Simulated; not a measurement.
## ZrPbO3 (model cell, started as cubic perovskite with Zr in the octahedra), mode at Γ of 36.3i cm⁻¹, pattern of space group no. 9: energy from the parent against largest atomic shift, fitted and tested on a withheld row

System: ZrPbO3 (model cell, started as cubic perovskite with Zr in the octahedra), mode at Γ of 36.3i cm⁻¹, pattern of space group no. 9, 2 Pb, 2 Zr and 6 O in the cell. Cell as run: a = 5.839, b = 5.839, c = 5.839 Å, angles 91.1, 119.5, 119.2°, 10 atoms. From the study “ZrPbO3 in Ima2, a phase reached by a soft mode: following an unstable mode”.

Method: DFT PBEsol, scalar-relativistic, plane waves, PAW; PAW set soft_1. Settings shared by all rows: cutoff 420 eV, 6×6×6 k-mesh. How so shallow a well moves with the k mesh was not tested. Each path keeps the symmetry of its pattern, so a lower phase may lie along a pattern not tried. Spin-orbit coupling is left out, which can matter for the heavy elements here. The starting cell was built on a prototype and not taken from a measurement, so the phase need not exist.

Computed values, one withheld:

```tsv
largest atomic shift (Å)	energy from the parent (meV/atom)
0	0.00
0.04	-0.04
0.08	-0.13
0.14	-0.25
0.22	0.20
0.32	?
0.45	20.72
```

Fit the rows given and predict the energy from the parent at largest atomic shift = 0.32 Å.

**Law.** Measured from the parent, where it is zero, the energy is expanded in even powers of the amplitude, as for a mode whose two signs are alike. In symbols, E = c2 u² + c4 u⁴ + c6 u⁶, with energy from the parent in meV/atom.

**Fit.** Least squares on 5 rows gives c2 = -24.0115, c4 = 568.202 and c6 = 274.873.

```tsv
largest atomic shift (Å)	computed	fit	computed − fit
0.04	-0.04	-0.037	-0.003
0.08	-0.13	-0.130	0.000
0.14	-0.25	-0.250	0.000
0.22	0.20	0.200	0.000
0.45	20.72	20.720	0.000
```

The quadratic term is negative, so the parent is unstable along this mode; the fit's minimum lies at u = 0.144 Å, 0.251 meV/atom down.

**Prediction.** At largest atomic shift = 0.32 Å the law predicts 3.794 meV/atom. The computed value is 3.80 meV/atom, within one unit of its last digit of the prediction. The row lies between fitted rows, so this is an interpolation. The miss is of the size of the rounding of the printed values.

Wall times in the study that this comes from, which may hold more runs than are used here (PBEsol, ZrPbO3, cutoff 420 eV), all on 8 threads of Arm Neoverse V2, shared host:

| run | atoms | k-mesh | q-mesh | runs | wall time |
| --- | --- | --- | --- | --- | --- |
| SCF | 5 | 4×4×4 | – | 1 | 0.46 s |
| cell relaxation | 5 | 8×8×8 to 12×12×12 | – | 3 | 1.6 to 2.9 s each |
| DFPT phonons | 5 | 8×8×8 to 12×12×12 | various | 3 | 34 s to 2.7 min each |
| SCF | 10 | 6×6×6 to 8×8×8 | – | 46 | 1.6 to 8.6 s each |
| cell relaxation | 10 | 6×6×6 to 8×8×8 | – | 10 | 4 s to 2.1 min each |
| DFPT phonons | 10 | 6×6×6 to 8×8×8 | – | 4 | 2.4 to 9.4 min each |

[Logs are printed without paths, hosts, clocks, repeated set-up lines and the standing remarks that a program may print on its own settings, such as how far it seeks lower states.]

[Hosts, paths, dates, database ids (printed as entryN), source tags and the programs' standing remarks are cut or masked in the printed files.]
